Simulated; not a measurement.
# 1T-TaSTe monolayer in a perpendicular field

Wanted: the out-of-plane response of the 1T-TaSTe monolayer. A positive field points along +c.

Main program and level: unnamed code; plane-wave DFT, PBE-D3(BJ), built-in PAW.

## Step 1: The structure

The cell holds 3 atoms: 1 Te, 1 Ta and 1 S. Its edges and angles: a = 3.763 Å, b = 3.763 Å, c = 37.795 Å, α = 90.0°, β = 90.0°, γ = 120.0°. Vacuum lies along c.

## Step 2: Relaxation

The starting cell is a guess, so the in-plane lattice and the atoms are relaxed first, with the slab cut off from its images along the normal.

File input.yaml:

```yaml
crystal:
  lattice:
    - [3.762645, 0.0, 0.0]
    - [-1.8813225, 3.2585461554, 0.0]
    - [0.0, 0.0, 37.7947247295]
  atoms:
    - { symbol: Te, position: [0.6666666667, 0.3333333333, 0.4550899662] }
    - { symbol: Ta, position: [0.0, 0.0, 0.5071116983], spin: 1.0 }
    - { symbol: S, position: [0.3333333333, 0.6666666667, 0.5449100338] }
  periodic: [true, true, false]
magnetization:
  spin_polarized: true
kpoints:
  mp_grid: { grid: [12, 12, 1] }
hamiltonian:
  xc: pbe
  dispersion: d3bj
scf:
  occupations: { method: fermi_dirac, width: 0.05 }
  convergence: { dr2_threshold: 1.0e-09 }
relax:
  f_tol: 0.004
  max_steps: 90
  cell: {}
output:
  write_potential: true
  write_density: true
  volumetric_format: npy
```

Command:

```sh
$ dft run input.yaml --threads 2 --pin off --max-ram 3072MiB --backend cpu --events-out ev --progress --plain --runs-dir out
```

Numbers of over 12 decimals in the logs are rounded to 6 here.

Log:

```text
Warning: relax.cell: scf.convergence.dr2_threshold = 1e-9 eV is looser than the 1.672066973e-10 eV advised for a relaxation that steers and ends on the stress (1e-10 eV for each atom of the cell: 3, times the square of relax.cell.stress_2d_tol = 0.05 N/m over 13.4 Å (the atoms' height at the walk's start and 5 Å past either face), 3.733e-2 GPa, over a crystal's default 0.05). What an SCF threshold leaves in a stress goes as its square root, and in the free energy as the threshold itself, and one threshold admits the most on a small cell: [figures from the program's tests cut] Set scf.convergence.dr2_threshold to 1.672066973e-10 eV or tighter. [rest of the remark cut]
Engine: dft, aarch64-unknown-linux-gnu
Pseudopotentials: kind: paw
Pseudopotential: Te, paw, valence charge 16, recommended cutoff 420 eV (normal), Te.paw
Pseudopotential: Ta, paw, valence charge 13, recommended cutoff 420 eV (normal), Ta.paw
Pseudopotential: S, paw, valence charge 6, recommended cutoff 420 eV (normal), S.paw
Functional definition: PBE
  parameter kappa = 0.804
  parameter beta = 0.066725
  exchange = pbe_x(kappa = kappa, mu = beta*pi^2/3)
  correlation = pbe_c(beta = beta)
Crystal: 3 atoms, lattice volume = 463.392 Å³
Basis set: ecut = 420 eV, 9091 PW (Γ), exchange–correlation on 54×54×512 points (8 copies of the dense FFT grid, shifted against one another)
Bands: 22, of which v1, the nominal top of the filled ones, is band 18 counted from 1 (17 counted from 0)
Symmetry: 6 space group operations
Space group: P3m1 (ITA 156), of the structure as read, at distance tolerance 7.7e-5 Å
Magnetic group: BNS 156.49 (UNI 1279), of the structure as read, at distance tolerance 7.7e-5 Å
k-points: 19 of 144 (time reversal used)
Non-local potential: Te, projectors of the file, l = 0: 2, l = 1: 2, l = 2: 2, l = 3: 2
Non-local potential: Ta, projectors of the file, l = 0: 3, l = 1: 2, l = 2: 2, l = 3: 1
Non-local potential: S, projectors of the file, l = 0: 2, l = 1: 2, l = 2: 2
PAW form: soft (Blöchl's): semilocal exchange-correlation on the pseudo side does not see the compensation charge
PAW one-centre angular grid: Te, 590 points (default); XC on 64 Gauss nodes
PAW one-centre angular grid: Ta, 590 points (default); XC on 64 Gauss nodes
PAW one-centre angular grid: S, 110 points (default); XC on 64 Gauss nodes
Initial density: superposition of atomic densities (neutral atoms: chi_scale 0, normalization atom)
Starting moments: Σ|m| = 1 μB on 1 of 3 sites
Initial wavefunctions: pseudopotential atomic-orbital guess
Functional: x = pbe(κ = 0.804, μ = 0.219515), c = pbe(β = 0.066725)
SCF iter   1: F=—  HF=-17817.061392 eV  |F-HF|=—  |Δ(HF+E_count)|=         —  Δρ=8.64e-3 (↑8.64e-3 ↓7.17e-3)  dr2=2.05e0  dr2_m=2.33e-2  M=0.638 μB ∫|m|=0.784 μB  β_m=0.30  ethr=3.10e-3  ⟨swp⟩=15.3  Hψ=6564  notcnv=0
Mixer restart at iter 1: flushing history
preconditioner: auto → LDOS  [metal: Δε(μ)=0.056 eV  Ē_g=7.511 eV  σ=0.050 eV  W_gap=0.27  n_scr=20 (ndim 8)  ℏωp=7.1 eV  f_vac=0.796  D(μ)=1.91/eV (n_scr^D=10)]
spin=Collinear: LDOS preconditioning applied to the charge; magnetization (m = ρ↑ − ρ↓) channel mixes plain (no charge-response kernel on spin).
SCF iter   2: F=—  HF=-17816.748951 eV  |F-HF|=—  |Δ(HF+E_count)|=   3.12e-1  Δρ=6.14e-3 (↑6.14e-3 ↓4.99e-3)  dr2=9.08e-1  dr2_m=1.29e-2  M=0.612 μB ∫|m|=0.754 μB  β_m=0.57  ethr=3.10e-3  ⟨swp⟩=2.1  Hψ=1336  notcnv=0
SCF iter   3: F=—  HF=-17816.630340 eV  |F-HF|=—  |Δ(HF+E_count)|=   1.19e-1  Δρ=1.51e-3 (↑1.51e-3 ↓1.44e-3)  dr2=2.42e-2  dr2_m=1.40e-3  M=0.508 μB ∫|m|=0.651 μB  β_m=0.76  ethr=2.59e-3  ⟨swp⟩=4.2  Hψ=1755  notcnv=0
SCF iter   4: F=—  HF=-17816.650108 eV  |F-HF|=—  |Δ(HF+E_count)|=         —  Δρ=1.69e-3 (↑1.69e-3 ↓1.03e-3)  dr2=1.43e-2  dr2_m=6.79e-3  M=0.323 μB ∫|m|=0.433 μB  β_m=0.76  ethr=6.92e-5  ⟨swp⟩=3.6  Hψ=2371  notcnv=0
SCF iter   5: F=—  HF=-17816.649311 eV  |F-HF|=—  |Δ(HF+E_count)|=   7.97e-4  Δρ=7.53e-4 (↑6.56e-4 ↓7.53e-4)  dr2=3.53e-4  dr2_m=2.08e-3  M=0.260 μB ∫|m|=0.345 μB  β_m=0.88  ethr=4.07e-5  ⟨swp⟩=3.1  Hψ=1687  notcnv=0
SCF iter   6: F=—  HF=-17816.651919 eV  |F-HF|=—  |Δ(HF+E_count)|=   2.61e-3  Δρ=4.89e-4 (↑4.89e-4 ↓3.05e-4)  dr2=1.06e-3  dr2_m=5.78e-4  M=0.173 μB ∫|m|=0.222 μB  β_m=0.82  ethr=1.01e-6  ⟨swp⟩=4.3  Hψ=2158  notcnv=0
SCF iter   7: F=—  HF=-17816.652450 eV  |F-HF|=—  |Δ(HF+E_count)|=   5.31e-4  Δρ=2.03e-4 (↑2.03e-4 ↓1.65e-4)  dr2=8.47e-5  dr2_m=1.30e-4  M=0.109 μB ∫|m|=0.135 μB  β_m=0.77  ethr=1.01e-6  ⟨swp⟩=3.4  Hψ=1872  notcnv=0
SCF iter   8: F=—  HF=-17816.652672 eV  |F-HF|=—  |Δ(HF+E_count)|=   2.21e-4  Δρ=1.01e-4 (↑9.06e-5 ↓1.01e-4)  dr2=4.47e-6  dr2_m=3.81e-5  M=0.065 μB ∫|m|=0.079 μB  β_m=0.84  ethr=2.42e-7  ⟨swp⟩=3.5  Hψ=1950  notcnv=0
SCF iter   9: F=—  HF=-17816.652780 eV  |F-HF|=—  |Δ(HF+E_count)|=   1.09e-4  Δρ=4.03e-5 (↑3.54e-5 ↓4.03e-5)  dr2=4.03e-6  dr2_m=5.71e-6  M=0.020 μB ∫|m|=0.022 μB  β_m=0.92  ethr=1.28e-8  ⟨swp⟩=5.0  Hψ=2586  notcnv=0
SCF iter  10: F=—  HF=-17816.652789 eV  |F-HF|=—  |Δ(HF+E_count)|=   9.23e-6  Δρ=9.29e-6 (↑9.15e-6 ↓9.29e-6)  dr2=3.64e-7  dr2_m=3.11e-7  M=0.001 μB ∫|m|=0.001 μB  β_m=0.96  ethr=1.15e-8  ⟨swp⟩=3.9  Hψ=2079  notcnv=0
SCF iter  11: F=—  HF=-17816.652790 eV  |F-HF|=—  |Δ(HF+E_count)|=   3.45e-7  Δρ=3.31e-6 (↑3.27e-6 ↓3.31e-6)  dr2=2.36e-8  dr2_m=4.05e-8  M=-0.002 μB ∫|m|=0.003 μB  β_m=0.88  ethr=1.04e-9  ⟨swp⟩=3.3  Hψ=1924  notcnv=0
SCF iter  12: F=—  HF=-17816.652790 eV  |F-HF|=—  |Δ(HF+E_count)|=   1.04e-7  Δρ=1.66e-6 (↑1.66e-6 ↓1.44e-6)  dr2=2.72e-9  dr2_m=9.69e-9  M=-0.001 μB ∫|m|=0.001 μB  β_m=0.83  ethr=6.75e-11  ⟨swp⟩=4.3  Hψ=2173  notcnv=0
SCF iter  13: F=—  HF=-17816.652790 eV  |F-HF|=—  |Δ(HF+E_count)|=   2.87e-8  Δρ=5.34e-7 (↑5.34e-7 ↓5.11e-7)  dr2=2.10e-10  dr2_m=1.11e-9  M=-0.000 μB ∫|m|=0.000 μB  β_m=0.91  ethr=7.77e-12  ⟨swp⟩=4.8  Hψ=2343  notcnv=0
SCF iter  14: F=—  HF=-17816.652790 eV  |F-HF|=—  |Δ(HF+E_count)|=   2.90e-9  Δρ=4.00e-8 (↑4.00e-8 ↓3.49e-8)  dr2=1.60e-11  dr2_m=2.69e-12  M=-0.000 μB ∫|m|=0.000 μB  β_m=0.85  ethr=1.00e-12  ⟨swp⟩=4.8  Hψ=2463  notcnv=0
SCF iter  15: F=-17816.652790 eV  HF=-17816.652790 eV  |F-HF|=6.91e-11  |Δ(HF+E_count)|=  4.29e-10  Δρ=8.44e-9 (↑8.42e-9 ↓8.44e-9)  dr2=5.68e-13  dr2_m=1.41e-13  M=0.000 μB ∫|m|=0.000 μB  ethr=1.00e-12  ⟨swp⟩=8.1  Hψ=5290  notcnv=0
[...]
relax step   4: F+E_penalty+E_count = -17817.17453519 eV  Δ(F+E_penalty+E_count) = -3.113e-2 eV  max|allowed force component| = 1.269e-1 eV/Å  Δτ_max = 0.0492 Å  P = +0.472 N/m  Ω = 396.390 Å³  energy of the carried Pulay correction = +1.881e-3 eV  fix = [c, alpha, beta]  reactions: c +0.000 N/m  (12 SCF iters, accepted)
[...]
relax step   5: F+E_penalty+E_count = -17817.17651293 eV  Δ(F+E_penalty+E_count) = -1.978e-3 eV  max|allowed force component| = 3.094e-2 eV/Å  Δτ_max = 0.0116 Å  P = -0.051 N/m  Ω = 400.678 Å³  energy of the carried Pulay correction = +1.752e-3 eV  fix = [c, alpha, beta]  reactions: c -0.000 N/m  (10 SCF iters, accepted)
[...]
relax step   6: F+E_penalty+E_count = -17817.17656555 eV  Δ(F+E_penalty+E_count) = -5.262e-5 eV  max|allowed force component| = 1.083e-3 eV/Å  Δτ_max = 0.0013 Å  P = -0.002 N/m  Ω = 400.352 Å³  energy of the carried Pulay correction = +1.762e-3 eV  fix = [c, alpha, beta]  reactions: c -0.000 N/m  (8 SCF iters, accepted)
Basis set: ecut = 420 eV, 7789 PW (Γ), exchange–correlation on 48×48×512 points (8 copies of the dense FFT grid, shifted against one another)
Initial wavefunctions: pseudopotential atomic-orbital guess (no wavefunctions were taken with the density)
iter 1 solved again at ethr=2.41e-7 eV; its pass at ethr=3.10e-3 eV (dr2=8.44e-5 eV) is discarded
SCF iter   1: F=—  HF=-17817.175304 eV  |F-HF|=—  |Δ(HF+E_count)|=         —  Δρ=2.33e-5 (↑2.33e-5 ↓2.33e-5)  dr2=1.05e-6  dr2_m=3.71e-11  M=0.000 μB ∫|m|=0.000 μB  β_m=0.65  ethr=2.41e-7  ⟨swp⟩=6.2  Hψ=10782  notcnv=0
preconditioner: auto → LDOS  [metal: Δε(μ)=0.064 eV  Ē_g=7.941 eV  σ=0.050 eV  W_gap=0.31  n_scr=18 (ndim 8)  ℏωp=7.7 eV  f_vac=0.802  D(μ)=2.99/eV (n_scr^D=12)]
spin=Collinear: LDOS preconditioning applied to the charge; magnetization (m = ρ↑ − ρ↓) channel mixes plain (no charge-response kernel on spin).
SCF iter   2: F=—  HF=-17817.175387 eV  |F-HF|=—  |Δ(HF+E_count)|=   8.26e-5  Δρ=8.01e-6 (↑8.01e-6 ↓8.00e-6)  dr2=1.70e-7  dr2_m=3.18e-11  M=0.000 μB ∫|m|=0.000 μB  β_m=0.55  ethr=3.01e-9  ⟨swp⟩=3.1  Hψ=1839  notcnv=0
SCF iter   3: F=—  HF=-17817.175387 eV  |F-HF|=—  |Δ(HF+E_count)|=   3.15e-7  Δρ=2.24e-6 (↑2.24e-6 ↓2.23e-6)  dr2=1.02e-8  dr2_m=2.10e-11  M=0.000 μB ∫|m|=0.000 μB  β_m=0.63  ethr=4.85e-10  ⟨swp⟩=3.5  Hψ=1586  notcnv=0
SCF iter   4: F=—  HF=-17817.175387 eV  |F-HF|=—  |Δ(HF+E_count)|=   4.37e-8  Δρ=3.13e-7 (↑3.13e-7 ↓3.04e-7)  dr2=7.29e-10  dr2_m=1.14e-11  M=0.000 μB ∫|m|=0.000 μB  β_m=0.79  ethr=2.92e-11  ⟨swp⟩=3.1  Hψ=1731  notcnv=0
SCF iter   5: F=-17817.175387 eV  HF=-17817.175387 eV  |F-HF|=9.13e-10  |Δ(HF+E_count)|=   2.98e-9  Δρ=4.42e-8 (↑4.42e-8 ↓4.19e-8)  dr2=2.65e-11  dr2_m=2.24e-12  M=0.000 μB ∫|m|=0.000 μB  ethr=2.08e-12  ⟨swp⟩=12.2  Hψ=7210  notcnv=0
the starting moments were not kept: the SCF closed with an absolute magnetisation of 1.6e-5 μB, where they sum to 1 μB in size (1 site). That is at most 0.1 of that sum. Measured as dr2_m measures the in/out step, that magnetisation stands 3.5e-11 eV from none, at or under the dr2_threshold of 1.0e-9 eV: it is no larger than a step whose dr2_m would equal this threshold.
SCF 7 converged in 5 iterations: F = -17817.175387 eV  dr2 = 2.65e-11
relax step   7: F+E_penalty+E_count = -17817.17538723 eV  Δ(F+E_penalty+E_count) = +1.178e-3 eV  max|allowed force component| = 1.573e-3 eV/Å  Δτ_max = 0.0000 Å  P = -0.012 N/m  Ω = 400.352 Å³  fix = [c, alpha, beta]  reactions: c -0.000 N/m  stress off target by 1.22e-2 N/m on what of the cell is left free  SCF on the basis re-selected at this cell (its energy is not comparable with the rows above)  (5 SCF iters)
basis re-selected at this cell: Δ(F+E_penalty+E_count) = +1.178e-3 eV, ΔP = -0.011 N/m vs the last step (what re-selecting the basis moved, of the pressure what is left beyond the Pulay correction that the steps carried, after the strain that the cell walked since its last selection, with what the two solves' SCF thresholds leave and, on support functions, any second-order correction that the steps lacked; it is no measure of the basis error at this ecutwfc). The dense FFT grid was sized anew with the basis: this SCF ran on 24×24×256 points, the steps before it on 27×27×256, so part of this shift can come from that change (see relax.cell in the input reference). [rest of the remark cut]
WARN: The input density's exchange-correlation potential varies sharply where the density is thin. Do not read a vacuum level from v_tot or v_xc, or from such a field of the output density. On a cell that repeats whose density bears no net charge and no dipole along the vacuum's axis use v_es (v_loc + v_h of the components); under efield.dipole_correction with no amplitude use v_es + v_field, which holds any external [...]
SCF converged after 5 iterations
Magnetization: 0.0000 μB (17.5000 up, 17.5000 down)
Absolute magnetization: 0.0000 μB (∫|ρ↑−ρ↓|, with the PAW one-centre terms)
Spin contamination: 0.0000 ħ² per cell (⟨S²⟩ above its minimum at these occupations)
Per-site moments (μB) at R_I (Å): [(-1.0588359616887148e-7, 1.156522), (7.547783029063402e-6, 1.016662), (7.675650853398558e-7, 1.016662)]
Free energy (F): -17817.175387 eV
Harris-Foulkes:  -17817.175387 eV  (|F-HF|=9.13e-10)
Internal energy: -17817.152463 eV  (E = F + TS)
E sigma→0 (E₀):  -17817.163925 eV
Entropy (-TS):   -0.022924 eV (-7.641 meV/atom)
Fermi energy:    -4.510204 eV
--- Per-component energies (eV) ---
  E_band       = -971.730520
  E_kinetic    = 654.153289
  E_local      = -84124.337588  (includes V_loc(G=0)·N_el)
  E_nonlocal   = -267.480012
  E_hartree    = 41830.166577
  E_xc         = -440.229193
  E_vxc        = -396.104160  (∫ρ·V_xc dr)
  E_paw        = -13659.483791  (= ΣΔE_a)
  E_vpaw       = -498.295406  (= ΣTr[D̂ρ^β])
  E_aug_tail   = -0.000026  (compensation charges beyond the density's cutoff)
  E_ewald      = 38191.038098
  E_disp       = -0.979817  (pairwise vdW)
  E_smearing   = -0.022924  (= −TS)
  E_closure    = -0.000000  (closes the sum)
  Σ components = -17817.175387   (vs F -17817.175387, Δ=0.00e0)
--- Forces (eV/Å), atoms counted from 1 ---
  atom   1  Te    -0.00000000    -0.00000000    -0.00157215
  atom   2  Ta     0.00000000     0.00000000     0.00100787
  atom   3  S      0.00000000     0.00000000     0.00056576
  max |Σ_I F_I| component: 1.48e-6 eV/Å
--- 2D stress c σ (N/m, compression-positive) ---
       -0.012180      -0.000000      -0.000000
        0.000000      -0.012180      -0.000000
       -0.000000      -0.000000      -0.000000
  P = ½ c Tr σ = -0.0122 N/m
--- Band table (eV; the first three rows and the last of 38) ---
  k-point 0 ↑: bands = [... 14 lower, -7.4660, -4.4148, -4.4148, -4.1467, -3.8844, -3.8844, -1.2071, -0.4503]
  k-point 1 ↑: bands = [... 14 lower, -7.1921, -5.1738, -4.8056, -4.3118, -3.5039, -3.4908, -1.0510, -0.9474]
  k-point 2 ↑: bands = [... 14 lower, -7.0030, -6.4016, -5.2569, -4.5501, -3.3337, -3.0570, -1.4543, -0.6762]
  k-point 18 ↓: bands = [... 14 lower, -8.1514, -7.9716, -7.6399, -3.5194, -3.2585, -3.2559, -0.8041, -0.2180]
  the weakly bound empty levels are not read free of the cell's end (no_gap_told)
--- Relaxed structure (6 steps of the walk, 6 accepted, 1 SCFs on fresh bases) ---
  F+E_penalty+E_count = -17817.17538723 eV   max|allowed force component| = 1.573e-3 eV/Å   (the final SCF, on the basis selected at the relaxed cell)
  cell:  # Å, volume = 400.3517 Å³
    - [3.497357, -1.9635265652706856e-17, 0]
    - [-1.748678, 3.028800, 0]
    - [0, 0, 37.7947247295]
  atoms:
    - { symbol: Te, position: [0.666667, 0.333333, 0.455596] }
    - { symbol: Ta, position: [0, 0, 0.507062] }
    - { symbol: S, position: [0.333333, 0.666667, 0.544454] }
```

Wall time 2.3 min (2 threads of Arm Neoverse V2, shared host); peak memory 0.85 GiB; 4.6 min of CPU time.

Step by step:

| step | energy less that of the first step (eV) | largest force component (eV/Å) | volume (Å³) |
| --- | --- | --- | --- |
| 1 | 0.0000 | 1.4210 | 463.39 |
| 2 | -0.2480 | 1.3555 | 445.99 |
| 3 | -0.4906 | 0.0904 | 418.70 |
| 4 | -0.5217 | 0.1269 | 396.39 |
| 5 | -0.5237 | 0.0309 | 400.68 |
| 6 | -0.5238 | 0.0011 | 400.35 |
| 7* | -0.5226 | 0.0016 | 400.35 |

Relaxation steps marked * repeat the geometry before them on a plane-wave basis chosen anew for their cell, so energy and pressure can jump there.

Forces are held to the 6 operations that the run works with; a distortion that breaks them can't arise in this run.

| cell as run | before | after | change |
| --- | --- | --- | --- |
| a (Å) | 3.763 | 3.497 | -7.1 % |
| b (Å) | 3.763 | 3.497 | -7.1 % |

The atoms that moved most (Å, along periodic axes as changes of fractional coordinates times the final cell, across vacuum about the mean position):

| atom | dx | dy | dz | length |
| --- | --- | --- | --- | --- |
| Te1 | 0.000 | 0.000 | 0.019 | 0.019 |
| S3 | 0.000 | 0.000 | -0.017 | 0.017 |

The relaxed structure:

```cif
data_structure
_symmetry_space_group_name_H-M 'P 1'
_symmetry_Int_Tables_number 1
_cell_length_a 3.4974
_cell_length_b 3.4974
_cell_length_c 37.7947
_cell_angle_alpha 90.000
_cell_angle_beta 90.000
_cell_angle_gamma 120.000
_cell_volume 400.35
loop_
_atom_site_label
_atom_site_type_symbol
_atom_site_fract_x
_atom_site_fract_y
_atom_site_fract_z
_atom_site_occupancy
Te1 Te 0.66667 0.33333 0.45560 1
Ta2 Ta 0.00000 0.00000 0.50706 1
S3 S 0.33333 0.66667 0.54445 1
```

This step gave:

* energy at zero smearing: -17817.1639 eV

The lattice constant a goes from 3.763 to 3.497 Å.

(Continued in part 2 of 2.)

[Logs are printed without paths, hosts, clocks, repeated set-up lines and the standing remarks that a program may print on its own settings, such as how far it seeks lower states.]

[Hosts, paths, dates, database ids (printed as entryN), source tags and the programs' standing remarks are cut or masked in the printed files.]

[Maps of the electrostatic potential energy from the program leave out the sawtooth potential of an applied field or a dipole correction, so their vacuum need not be flat; planar profiles and work functions include it.]
